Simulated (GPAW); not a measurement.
# Screening of a field by 1T-GeS2 monolayer, part 2 of 2

How does 1T-GeS2 monolayer screen a perpendicular field?

GPAW 26.7.0; GPAW, PAW setups; layer in a repeated cell with vacuum, relaxation of atoms and in-plane cell (the session's first sound run).

So far, dipole along the normal (e·Å): step 2 (relaxation) 1.7e-4; step 3 (plane waves, PBE) 4.6e-4; step 4 (field on) -0.0536; step 5 (In a field) -0.0268.

### 8. In a field

Level of this step: GPAW, PAW setups; slab in vacuum (GPAW).

run.py

```python
import json
import numpy as np
from ase import Atoms
from gpaw import GPAW, PW
from gpaw.external import ConstantElectricField

slab = Atoms(
    ['S', 'Ge', 'S'],
    positions=[
        [1.72118, 0.99373, 9.00000],
        [-0.00000, -0.00000, 10.39709],
        [0.00000, 1.98745, 11.79418]],
    cell=[[3.44236, 0.0, 0.0], [-1.72118, 2.98118, 0.0], [0.0, 0.0, 20.7942]],
    pbc=[True, True, False])

slab.calc = GPAW(mode=PW(400), xc='PBE', kpts={'size': (9, 9, 1), 'gamma': True},
                 occupations={'name': 'fermi-dirac', 'width': 0.05}, nbands='200%',
                 convergence={'density': 1e-05}, maxiter=200,
                 poissonsolver={'dipolelayer': 'xy'},
                 external=ConstantElectricField(0.1, [0, 0, 1]),
                 symmetry={'tolerance': 1e-3}, txt='slab.txt')
result = {}
energy = slab.get_potential_energy()
fermi = slab.calc.get_fermi_level()
v = slab.calc.get_electrostatic_potential().mean((0, 1)) - fermi
n = slab.calc.get_pseudo_density().mean((0, 1))
L = slab.cell[2, 2]
z = np.arange(len(v)) * L / len(v)
low, high = slab.positions[:, 2].min(), slab.positions[:, 2].max()
below, above = np.interp([low - 6.8, high + 6.8], z, v)
slopes = [np.interp(x, z, np.gradient(v, z)) for x in (low - 6.8, high + 6.8)]
eps = np.array([[slab.calc.get_eigenvalues(k, s) for k in range(len(slab.calc.get_ibz_k_points()))]
                for s in range(slab.calc.get_number_of_spins())]) - fermi
top, bottom = eps[eps < 0].max(), eps[eps > 0].min()
dipole = slab.get_dipole_moment()[2]
print(f'energy {energy:.4f} eV, Fermi level {fermi:.4f} eV, dipole {dipole:.5f} e A')
print(f'potential 6.8 A off the faces, from the Fermi level: lower {below:.4f} eV, upper {above:.4f} eV')
print(f'slope of the potential there: lower {slopes[0]:.5f}, upper {slopes[1]:.5f} eV/A')
print(f'nearest levels on the mesh: {top:.4f} and {bottom:.4f} eV')
print('magnetic moment', round(slab.get_magnetic_moment(), 3))
result.update(energy=energy, fermi=fermi, dipole=dipole, below=below, above=above, slopes=slopes, edges=[top, bottom],
              z=z.tolist(), v=v.tolist(), n=n.tolist(), positions=slab.positions.tolist(),
              forces=slab.get_forces(apply_constraint=False).tolist(), moments=slab.get_magnetic_moments().tolist())
json.dump(result, open('result.json', 'w'))
```

Started as:

```bash
$ OMP_NUM_THREADS=1 OPENBLAS_NUM_THREADS=1 python run.py
```

What it wrote:

```text
energy -13.3166 eV, Fermi level -2.8732 eV, dipole 0.02681 e A
potential 6.8 A off the faces, from the Fermi level: lower 6.2938 eV, upper 5.8211 eV
slope of the potential there: lower -0.00010, upper 0.00010 eV/A
nearest levels on the mesh: -0.4149 and 0.4013 eV
magnetic moment 0.0
```

It took 33 s on 1 thread of Arm Neoverse V1, shared host; peak memory 0.25 GiB.

The electrostatic potential energy of an electron (without an applied field's), less the Fermi level, planar mean by z:

z (Å), electrostatic potential energy of an electron (without an applied field's), less the Fermi level, planar mean (eV) and a bar from the least value:
```
        0        6.1 ##############################
        1        6.3 ##############################
        2        6.3 ##############################
        3        6.3 ##############################
        4        6.3 ##############################
        5        6.3 ##############################
        6        6.3 ##############################
        7        6.2 ##############################
        8        4.3 ###########################
        9      -15.2 
       10       -8.9 #########
       11       -5.9 #############
       12      -11.6 #####
       13        4.8 ############################
       14        5.8 #############################
       15        5.8 #############################
       16        5.8 #############################
       17        5.8 #############################
       18        5.8 #############################
       19        5.8 #############################
       20        5.8 #############################
```

The dipole is now 0.0268 e Å, against 4.6e-4 in the run without a field.

### 9. In a field

run.py: that of step 8 with these lines changed.

```diff
@@ -19,3 +19,3 @@
                  poissonsolver={'dipolelayer': 'xy'},
-                 external=ConstantElectricField(0.1, [0, 0, 1]),
+                 external=ConstantElectricField(0.2, [0, 0, 1]),
                  symmetry={'tolerance': 1e-3}, txt='slab.txt')
```

What it wrote:

```text
energy -13.3206 eV, Fermi level -2.8744 eV, dipole 0.05362 e A
potential 6.8 A off the faces, from the Fermi level: lower 6.5318 eV, upper 5.5863 eV
slope of the potential there: lower -0.00010, upper 0.00010 eV/A
nearest levels on the mesh: -0.4148 and 0.4012 eV
magnetic moment 0.0
```

It took 33 s on 1 thread; peak memory 0.25 GiB.

The dipole is now 0.0536 e Å, against 4.6e-4 in the run without a field.

### 10. In a field

run.py: that of step 9 with these lines changed.

```diff
@@ -19,3 +19,3 @@
                  poissonsolver={'dipolelayer': 'xy'},
-                 external=ConstantElectricField(0.2, [0, 0, 1]),
+                 external=ConstantElectricField(0.3, [0, 0, 1]),
                  symmetry={'tolerance': 1e-3}, txt='slab.txt')
```

What it wrote:

```text
energy -13.3273 eV, Fermi level -2.8763 eV, dipole 0.08045 e A
potential 6.8 A off the faces, from the Fermi level: lower 6.7710 eV, upper 5.3525 eV
slope of the potential there: lower -0.00010, upper 0.00010 eV/A
nearest levels on the mesh: -0.4147 and 0.4011 eV
magnetic moment 0.0
```

Wall time 33 s (1 thread); peak memory 0.25 GiB.

Table of electrostatic potential energy of an electron (without an applied field's), less the Fermi level, planar mean by z:

z (Å), electrostatic potential energy of an electron (without an applied field's), less the Fermi level, planar mean (eV) and a bar from the least value:
```
      0.0        6.1 #############################
      0.5        6.8 ##############################
      1.0        6.8 ##############################
      1.5        6.8 ##############################
      2.0        6.8 ##############################
      2.5        6.8 ##############################
      3.0        6.8 ##############################
      3.5        6.8 ##############################
      4.0        6.8 ##############################
      4.5        6.8 ##############################
      5.0        6.8 ##############################
      5.5        6.8 ##############################
      6.0        6.8 ##############################
      6.5        6.7 ##############################
      7.0        6.7 ##############################
      7.5        6.3 #############################
      8.0        4.7 ###########################
      8.5       -2.2 ##################
      9.0      -14.9 
      9.5       -6.1 ############
     10.0       -8.8 ########
     10.5      -14.6 
     11.0       -6.0 ############
     11.5      -10.7 ######
     12.0      -11.9 ####
     12.5        0.6 #####################
     13.0        4.4 ###########################
     13.5        5.2 ############################
     14.0        5.3 ############################
     14.5        5.3 ############################
     15.0        5.4 ############################
     15.5        5.4 ############################
     16.0        5.4 ############################
     16.5        5.4 ############################
     17.0        5.4 ############################
     17.5        5.4 ############################
     18.0        5.4 ############################
     18.5        5.4 ############################
     19.0        5.4 ############################
     19.5        5.4 ############################
     20.0        5.4 ############################
     20.5        5.5 ############################
```

The dipole is now 0.0804 e Å, against 4.6e-4 in the run without a field.

### 11. The series

The members are put on one axis.

This step: induced dipole against applied field (GPAW 26.7.0).

Dipole along the normal against field:

| field (V/Å) | dipole along the normal (e·Å) |
| --- | --- |
| -0.200 | -0.0536 |
| -0.100 | -0.0268 |
| -0.050 | -0.0134 |
| 0.000 | 4.6e-4 |
| 0.050 | 0.0134 |
| 0.100 | 0.0268 |
| 0.200 | 0.0536 |
| 0.300 | 0.0804 |

### 12. Summary of results

```
work function, both faces (Fermi level placed in the gap by the smearing)        : 6.06 eV
ionisation energy from the upper face (highest filled level on the mesh)         : 6.47 eV
electron affinity from the upper face (lowest empty Kohn-Sham level on the mesh) : 5.66 eV
dipole along the normal                                                          : 4.6e-4 e Å, near the numerical noise
induced dipole per field                                                         : 0.268 e Å per V/Å
out-of-plane polarisability per area, α/(ε0 A)                                   : 4.73 Å
```

In words: The field induces 0.268 e Å per V/Å, a polarisable thickness α/(ε0 A) of 4.73 Å beside 2.79 Å between the outermost nuclei. A perfect conductor would give the distance between its two image planes; a dielectric of thickness t gives t(1 - 1/ε). The levels nearest the Fermi level on the mesh lie 0.816 eV apart, so the slab is gapped there: the smearing puts the Fermi level inside the gap, and from either face the ionisation energy is the work function plus 0.41 eV. Both are Kohn-Sham levels on the mesh, and semilocal gaps are too small, so the affinity tends to come out too large and the ionisation energy too small. The induced dipole is linear in the field over this range. The small printed dipole stands for a step of -8.0 meV from the lower to the upper face, and the probes find 3.4 meV; values this small are near the numerical noise of both. The layer's cell and atoms come from the relaxation; spin-orbit coupling and temperature are left out.

[Logs are printed without paths, hosts, clocks, repeated set-up lines and the standing remarks that a program may print on its own settings, such as how far it seeks lower states.]

[Hosts, paths, dates, database ids (printed as entryN), source tags and the programs' standing remarks are cut or masked in the printed files.]
